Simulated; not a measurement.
# How the conductance of TaC/SiC/TaC changes with thickness, part 5 of 7

Aim: the conductance of TaC/SiC/TaC junctions as the barrier thickens. Both electrodes are TaC rock salt(111); the barrier is SiC zinc blende(111) (whole bilayers). In the first transport cell, after relaxation, the nearest pair of electrode and barrier is C–C at 3.03 Å, at a slant, too long for a bond, at the lower face and C–Si at 1.86 Å, along the normal, at the upper one. A gap without bonds adds to the barrier. All share a net of side 3.168 Å, which strains the lower electrode by +0.0 % and the barrier by +2.3 %, against typed lattice constants near PBE's. The first steps treat the bulk electrodes alone.

PBE DFT, plane waves, PAW files (the session's first sound run).

So far, transmission at the Fermi level (a spin, zone mean): step 4 (T(E) of the junction) 0.127; step 5 (conductance, atomic planes in the barrier 4, gap between the electrodes 7.21 Å) 0.397; step 6 (conductance on a fine mesh, 36 atoms) 0.127. Also channels of the lower lead: step 4 1.21; step 6 1.26.

## 7. Conductance on a fine mesh, atomic planes in the barrier 8, gap between the electrodes 12.21 Å

Level of this step: PBE DFT, plane waves, PAW files; ballistic transmission by layer matching between semi-infinite leads.

System of this step: TaC/SiC/TaC. The cell holds 38 atoms: 20 C, 14 Ta and 4 Si. Its edges and angles: a = 3.168 Å, b = 3.168 Å, c = 61.899 Å, α = 90.0°, β = 90.0°, γ = 120.0°. Regions: left electrode, 15 atoms (8 C and 7 Ta); barrier, 8 atoms (4 C and 4 Si); right electrode, 15 atoms (8 C and 7 Ta). Vacuum lies along c.

Barrier layers are added or taken out in the middle, and the relaxed faces stay.

The input, input.yaml:

```yaml
crystal:
  lattice:
    - [3.168, 0.0, 0.0]
    - [-1.584, 2.7435684792, 0.0]
    - [0.0, 0.0, 61.898675626]
  atoms:
    - { symbol: C, position: [0.66666667, 0.33333333, 0.1130880415] }
    - { symbol: Ta, position: [0.0, 0.0, 0.133945436] }
    - { symbol: C, position: [0.33333333, 0.66666667, 0.1548028304] }
    - { symbol: Ta, position: [0.66666667, 0.33333333, 0.1756602248] }
    - { symbol: C, position: [0.0, 0.0, 0.1965176193] }
    - { symbol: Ta, position: [0.33333333, 0.66666667, 0.2173750137] }
    - { symbol: C, position: [0.66666667, 0.33333333, 0.2382324081] }
    - { symbol: Ta, position: [0.0, 0.0, 0.2590898026] }
    - { symbol: C, position: [0.33333333, 0.66666667, 0.279947197] }
    - { symbol: Ta, position: [0.66666667, 0.33333333, 0.3008045914] }
    - { symbol: C, position: [0.0, 0.0, 0.3216619859] }
    - { symbol: Ta, position: [0.33333333, 0.66666667, 0.3425193803] }
    - { symbol: C, position: [0.66666667, 0.33333333, 0.3633767748] }
    - { symbol: Ta, position: [0.0, 0.0, 0.3842341692] }
    - { symbol: C, position: [0.33333333, 0.66666667, 0.4002849669] }
    - { symbol: C, position: [0.66666667, 0.33333333, 0.4392543359] }
    - { symbol: Si, position: [0.0, 0.0, 0.4448343045] }
    - { symbol: C, position: [0.0, 0.0, 0.4767066485] }
    - { symbol: Si, position: [0.33333333, 0.66666667, 0.4864493968] }
    - { symbol: C, position: [0.33333333, 0.66666667, 0.5170992027] }
    - { symbol: Si, position: [0.66666667, 0.33333333, 0.526841951] }
    - { symbol: C, position: [0.66666667, 0.33333333, 0.5574917569] }
    - { symbol: Si, position: [0.0, 0.0, 0.567590301] }
    - { symbol: C, position: [0.0, 0.0, 0.5975854074] }
    - { symbol: Ta, position: [0.33333333, 0.66666667, 0.6157658308] }
    - { symbol: C, position: [0.66666667, 0.33333333, 0.6366232252] }
    - { symbol: Ta, position: [0.0, 0.0, 0.6574806197] }
    - { symbol: C, position: [0.33333333, 0.66666667, 0.6783380141] }
    - { symbol: Ta, position: [0.66666667, 0.33333333, 0.6991954086] }
    - { symbol: C, position: [0.0, 0.0, 0.720052803] }
    - { symbol: Ta, position: [0.33333333, 0.66666667, 0.7409101974] }
    - { symbol: C, position: [0.66666667, 0.33333333, 0.7617675919] }
    - { symbol: Ta, position: [0.0, 0.0, 0.7826249863] }
    - { symbol: C, position: [0.33333333, 0.66666667, 0.8034823807] }
    - { symbol: Ta, position: [0.66666667, 0.33333333, 0.8243397752] }
    - { symbol: C, position: [0.0, 0.0, 0.8451971696] }
    - { symbol: Ta, position: [0.33333333, 0.66666667, 0.866054564] }
    - { symbol: C, position: [0.66666667, 0.33333333, 0.8869119585] }
kpoints:
  mp_grid: { grid: [12, 12, 1] }
scf:
  occupations: { method: fermi_dirac, width: 0.1 }
  max_iter: 150
hamiltonian:
  xc: pbe
output:
  transmission:
    kmesh: [30, 30]
    e_range: [-0.26, 0.27]
    de: 0.0375
    leads: [[6, 8], [30, 32]]
```

The run is started by

```bash
$ dft run input.yaml --threads 4 --pin off --max-ram 12288MiB --backend cpu --events-out ev --progress --plain --runs-dir out
```

Numbers of over 12 decimals in the logs are rounded to 6 here.

What it wrote:

```text
[...]
Crystal: 38 atoms, lattice volume = 538.000 Å³
Basis set: ecut = 420 eV, 10455 PW (Γ)
Bands: 177, of which v1, the nominal top of the filled ones, is band 139 counted from 1 (138 counted from 0)
Symmetry: 6 space group operations
[...]
k-points: 19 of 144 (time reversal used)
[...]
channels       : 1.260000e0 a spin
[...]
slowest decay  : 0.0875 /Å at (0.3333, 0.3000)
[...]
filled         : 19.8 meV under the level at which it is neutral
    channels       : 1.260000e0 a spin
[...]
slowest decay  : 0.0930 /Å at (0.3333, 0.3000)
  junction   : crystal 0 to crystal 1, 15.92 to 45.98 Å
    transmission   : 4.364002e-2 a spin
[...]
resistance     : 2.4730e-2 Ω µm² beyond half of each lead's own
[key lines of the parts left out:]
SCF converged after 10 iterations
Free energy (F): -146619.409158 eV
Fermi energy:    11.537266 eV
```

It took 2.9 min on 4 threads of Arm Neoverse V2, shared host; peak memory 2.8 GiB.

G = 3.9e13 S/m² (1/G = 0.0256 Ω µm²), 0.35 times the step before of this kind. The largest error estimate is 79 %, from the leads' potential steps. In the worse lead the potential repeats within 82 meV, which the program flags as too much for a lead, so G carries that doubt.

## 8. Conductance, atomic planes in the barrier 12, gap between the electrodes 17.21 Å

System of this step: TaC/SiC/TaC. The cell holds 42 atoms: 22 C, 14 Ta and 6 Si. Cell: a = 3.168 Å, b = 3.168 Å, c = 66.899 Å, α = 90.0°, β = 90.0°, γ = 120.0°. Regions: left electrode, 15 atoms (8 C and 7 Ta); barrier, 12 atoms (6 C and 6 Si); right electrode, 15 atoms (8 C and 7 Ta). Vacuum lies along c.

Barrier layers are added or taken out in the middle, and the relaxed faces stay.

The input, input.yaml:

```yaml
crystal:
  lattice:
    - [3.168, 0.0, 0.0]
    - [-1.584, 2.7435684792, 0.0]
    - [0.0, 0.0, 66.8991668449]
  atoms:
    - { symbol: C, position: [0.66666667, 0.33333333, 0.1046350849] }
    - { symbol: Ta, position: [0.0, 0.0, 0.1239334581] }
    - { symbol: C, position: [0.33333333, 0.66666667, 0.1432318314] }
    - { symbol: Ta, position: [0.66666667, 0.33333333, 0.1625302046] }
    - { symbol: C, position: [0.0, 0.0, 0.1818285779] }
    - { symbol: Ta, position: [0.33333333, 0.66666667, 0.2011269512] }
    - { symbol: C, position: [0.66666667, 0.33333333, 0.2204253244] }
    - { symbol: Ta, position: [0.0, 0.0, 0.2397236977] }
    - { symbol: C, position: [0.33333333, 0.66666667, 0.2590220709] }
    - { symbol: Ta, position: [0.66666667, 0.33333333, 0.2783204442] }
    - { symbol: C, position: [0.0, 0.0, 0.2976188175] }
    - { symbol: Ta, position: [0.33333333, 0.66666667, 0.3169171907] }
    - { symbol: C, position: [0.66666667, 0.33333333, 0.336215564] }
    - { symbol: Ta, position: [0.0, 0.0, 0.3555139372] }
    - { symbol: C, position: [0.33333333, 0.66666667, 0.370364991] }
    - { symbol: C, position: [0.66666667, 0.33333333, 0.4064215287] }
    - { symbol: Si, position: [0.0, 0.0, 0.4115844131] }
    - { symbol: C, position: [0.0, 0.0, 0.4410744049] }
    - { symbol: Si, position: [0.33333333, 0.66666667, 0.450088915] }
    - { symbol: C, position: [0.33333333, 0.66666667, 0.4784477494] }
    - { symbol: Si, position: [0.66666667, 0.33333333, 0.4874622595] }
    - { symbol: C, position: [0.66666667, 0.33333333, 0.5158210939] }
    - { symbol: Si, position: [0.0, 0.0, 0.524835604] }
    - { symbol: C, position: [0.0, 0.0, 0.5531944384] }
    - { symbol: Si, position: [0.33333333, 0.66666667, 0.5622089485] }
    - { symbol: C, position: [0.33333333, 0.66666667, 0.5905677829] }
    - { symbol: Si, position: [0.66666667, 0.33333333, 0.5999114943] }
    - { symbol: C, position: [0.66666667, 0.33333333, 0.6276645658] }
    - { symbol: Ta, position: [0.0, 0.0, 0.6444860628] }
    - { symbol: C, position: [0.33333333, 0.66666667, 0.663784436] }
    - { symbol: Ta, position: [0.66666667, 0.33333333, 0.6830828093] }
    - { symbol: C, position: [0.0, 0.0, 0.7023811825] }
    - { symbol: Ta, position: [0.33333333, 0.66666667, 0.7216795558] }
    - { symbol: C, position: [0.66666667, 0.33333333, 0.7409779291] }
    - { symbol: Ta, position: [0.0, 0.0, 0.7602763023] }
    - { symbol: C, position: [0.33333333, 0.66666667, 0.7795746756] }
    - { symbol: Ta, position: [0.66666667, 0.33333333, 0.7988730488] }
    - { symbol: C, position: [0.0, 0.0, 0.8181714221] }
    - { symbol: Ta, position: [0.33333333, 0.66666667, 0.8374697954] }
    - { symbol: C, position: [0.66666667, 0.33333333, 0.8567681686] }
    - { symbol: Ta, position: [0.0, 0.0, 0.8760665419] }
    - { symbol: C, position: [0.33333333, 0.66666667, 0.8953649151] }
kpoints:
  mp_grid: { grid: [12, 12, 1] }
scf:
  occupations: { method: fermi_dirac, width: 0.1 }
  max_iter: 150
hamiltonian:
  xc: pbe
output:
  transmission:
    kmesh: [30, 30]
    e_range: [-0.26, 0.27]
    de: 0.0375
    leads: [[6, 8], [34, 36]]
```

What it wrote:

```text
[...]
Crystal: 42 atoms, lattice volume = 581.462 Å³
Basis set: ecut = 420 eV, 11311 PW (Γ)
Bands: 189, of which v1, the nominal top of the filled ones, is band 147 counted from 1 (146 counted from 0)
Symmetry: 6 space group operations
[...]
k-points: 19 of 144 (time reversal used)
[...]
channels       : 1.260000e0 a spin
[...]
slowest decay  : 0.0874 /Å at (0.3333, 0.3000)
[...]
filled         : 20.0 meV under the level at which it is neutral
    channels       : 1.260000e0 a spin
[...]
slowest decay  : 0.0931 /Å at (0.3333, 0.3000)
  junction   : crystal 0 to crystal 1, 15.92 to 50.98 Å
    transmission   : 6.132639e-3 a spin
[...]
resistance     : 1.9073e-1 Ω µm² beyond half of each lead's own
[key lines of the parts left out:]
SCF converged after 11 iterations
Free energy (F): -148393.650475 eV
Fermi energy:    11.381748 eV
```

Elapsed: 3.5 min, on 4 threads; peak memory 3.1 GiB; 13 min of CPU time.

One spin. The transmission, zone mean by energy, zero at the Fermi level:

```
energy (eV)  transmission, zone mean
     -0.260                  0.00294
     -0.223                  0.00304
     -0.185                  0.00316
     -0.147                  0.00330
     -0.110                  0.00383
     -0.072                  0.00467
     -0.035                  0.00552
      0.003                  0.00613
      0.040                  0.00625
      0.077                  0.00625
      0.115                  0.00670
      0.152                  0.00638
      0.190                  0.00585
      0.228                  0.00572
      0.265                  0.00599
```

G = 5.2e12 S/m² (1/G = 0.192 Ω µm²), 0.13 times the step before of this kind. The largest error estimate is 89 %, from the leads' potential steps. In the worse lead the potential repeats within 82 meV, which the program flags as too much for a lead, so G carries that doubt.

## 9. Conductance on a fine mesh, atomic planes in the barrier 14, gap between the electrodes 19.71 Å

System of this step: TaC/SiC/TaC. The cell holds 44 atoms: 23 C, 14 Ta and 7 Si. Its edges and angles: a = 3.168 Å, b = 3.168 Å, c = 69.399 Å, α = 90.0°, β = 90.0°, γ = 120.0°. Regions: left electrode, 15 atoms (8 C and 7 Ta); barrier, 14 atoms (7 C and 7 Si); right electrode, 15 atoms (8 C and 7 Ta). Vacuum lies along c.

Barrier layers are added or taken out in the middle, and the relaxed faces stay.

The input, input.yaml:

```yaml
crystal:
  lattice:
    - [3.168, 0.0, 0.0]
    - [-1.584, 2.7435684792, 0.0]
    - [0.0, 0.0, 69.3994124544]
  atoms:
    - { symbol: C, position: [0.66666667, 0.33333333, 0.1008654072] }
    - { symbol: Ta, position: [0.0, 0.0, 0.11946852] }
    - { symbol: C, position: [0.33333333, 0.66666667, 0.1380716327] }
    - { symbol: Ta, position: [0.66666667, 0.33333333, 0.1566747454] }
    - { symbol: C, position: [0.0, 0.0, 0.1752778581] }
    - { symbol: Ta, position: [0.33333333, 0.66666667, 0.1938809708] }
    - { symbol: C, position: [0.66666667, 0.33333333, 0.2124840836] }
    - { symbol: Ta, position: [0.0, 0.0, 0.2310871963] }
    - { symbol: C, position: [0.33333333, 0.66666667, 0.249690309] }
    - { symbol: Ta, position: [0.66666667, 0.33333333, 0.2682934217] }
    - { symbol: C, position: [0.0, 0.0, 0.2868965344] }
    - { symbol: Ta, position: [0.33333333, 0.66666667, 0.3054996472] }
    - { symbol: C, position: [0.66666667, 0.33333333, 0.3241027599] }
    - { symbol: Ta, position: [0.0, 0.0, 0.3427058726] }
    - { symbol: C, position: [0.33333333, 0.66666667, 0.3570218889] }
    - { symbol: C, position: [0.66666667, 0.33333333, 0.3917794214] }
    - { symbol: Si, position: [0.0, 0.0, 0.3967563031] }
    - { symbol: C, position: [0.0, 0.0, 0.4251838619] }
    - { symbol: Si, position: [0.33333333, 0.66666667, 0.4338736072] }
    - { symbol: C, position: [0.33333333, 0.66666667, 0.4612107607] }
    - { symbol: Si, position: [0.66666667, 0.33333333, 0.469900506] }
    - { symbol: C, position: [0.66666667, 0.33333333, 0.4972376595] }
    - { symbol: Si, position: [0.0, 0.0, 0.5059274048] }
    - { symbol: C, position: [0.0, 0.0, 0.5332645583] }
    - { symbol: Si, position: [0.33333333, 0.66666667, 0.5419543036] }
    - { symbol: C, position: [0.33333333, 0.66666667, 0.5692914571] }
    - { symbol: Si, position: [0.66666667, 0.33333333, 0.5779812024] }
    - { symbol: C, position: [0.66666667, 0.33333333, 0.6053183559] }
    - { symbol: Si, position: [0.0, 0.0, 0.6143254424] }
    - { symbol: C, position: [0.0, 0.0, 0.6410786568] }
    - { symbol: Ta, position: [0.33333333, 0.66666667, 0.6572941274] }
    - { symbol: C, position: [0.66666667, 0.33333333, 0.6758972401] }
    - { symbol: Ta, position: [0.0, 0.0, 0.6945003528] }
    - { symbol: C, position: [0.33333333, 0.66666667, 0.7131034656] }
    - { symbol: Ta, position: [0.66666667, 0.33333333, 0.7317065783] }
    - { symbol: C, position: [0.0, 0.0, 0.750309691] }
    - { symbol: Ta, position: [0.33333333, 0.66666667, 0.7689128037] }
    - { symbol: C, position: [0.66666667, 0.33333333, 0.7875159164] }
    - { symbol: Ta, position: [0.0, 0.0, 0.8061190292] }
    - { symbol: C, position: [0.33333333, 0.66666667, 0.8247221419] }
    - { symbol: Ta, position: [0.66666667, 0.33333333, 0.8433252546] }
    - { symbol: C, position: [0.0, 0.0, 0.8619283673] }
    - { symbol: Ta, position: [0.33333333, 0.66666667, 0.88053148] }
    - { symbol: C, position: [0.66666667, 0.33333333, 0.8991345928] }
kpoints:
  mp_grid: { grid: [12, 12, 1] }
scf:
  occupations: { method: fermi_dirac, width: 0.1 }
  max_iter: 150
hamiltonian:
  xc: pbe
output:
  transmission:
    kmesh: [30, 30]
    e_range: [-0.26, 0.27]
    de: 0.0375
    leads: [[6, 8], [36, 38]]
```

What it wrote:

```text
[...]
Crystal: 44 atoms, lattice volume = 603.194 Å³
Basis set: ecut = 420 eV, 11691 PW (Γ)
Bands: 195, of which v1, the nominal top of the filled ones, is band 151 counted from 1 (150 counted from 0)
Symmetry: 6 space group operations
[...]
k-points: 19 of 144 (time reversal used)
[...]
channels       : 1.260000e0 a spin
[...]
slowest decay  : 0.0875 /Å at (0.3333, 0.3000)
[...]
filled         : 24.3 meV under the level at which it is neutral
    channels       : 1.260000e0 a spin
[...]
slowest decay  : 0.0960 /Å at (0.3333, 0.3000)
  junction   : crystal 0 to crystal 1, 15.92 to 53.25 Å
    transmission   : 2.612624e-3 a spin
[...]
resistance     : 4.5779e-1 Ω µm² beyond half of each lead's own
[key lines of the parts left out:]
SCF converged after 11 iterations
Free energy (F): -149280.770528 eV
Fermi energy:    11.312717 eV
```

The job ended after 3.8 min (4 threads; peak memory 3.3 GiB; 14 min of CPU time).

One spin. Transmission, zone mean against energy, zero at the Fermi level:

```
energy (eV)  transmission, zone mean
     -0.260                  0.00107
     -0.223                  0.00114
     -0.185                  0.00122
     -0.147                  0.00133
     -0.110                  0.00156
     -0.072                  0.00195
     -0.035                  0.00235
      0.003                  0.00261
      0.040                  0.00257
      0.077                  0.00244
      0.115                  0.00251
      0.152                  0.00229
      0.190                  0.00199
      0.228                  0.00186
      0.265                  0.00184
```

G = 2.2e12 S/m² (1/G = 0.459 Ω µm²), 0.42 times the step before of this kind. The largest error estimate is 56 %, from the leads' potential steps. In the worse lead the potential repeats within 80 meV, which the program flags as too much for a lead, so G carries that doubt.

(Part 5 of 7 ends here.)

[Logs are printed without paths, hosts, clocks, repeated set-up lines and the standing remarks that a program may print on its own settings, such as how far it seeks lower states.]

[Hosts, paths, dates, database ids (printed as entryN), source tags and the programs' standing remarks are cut or masked in the printed files.]
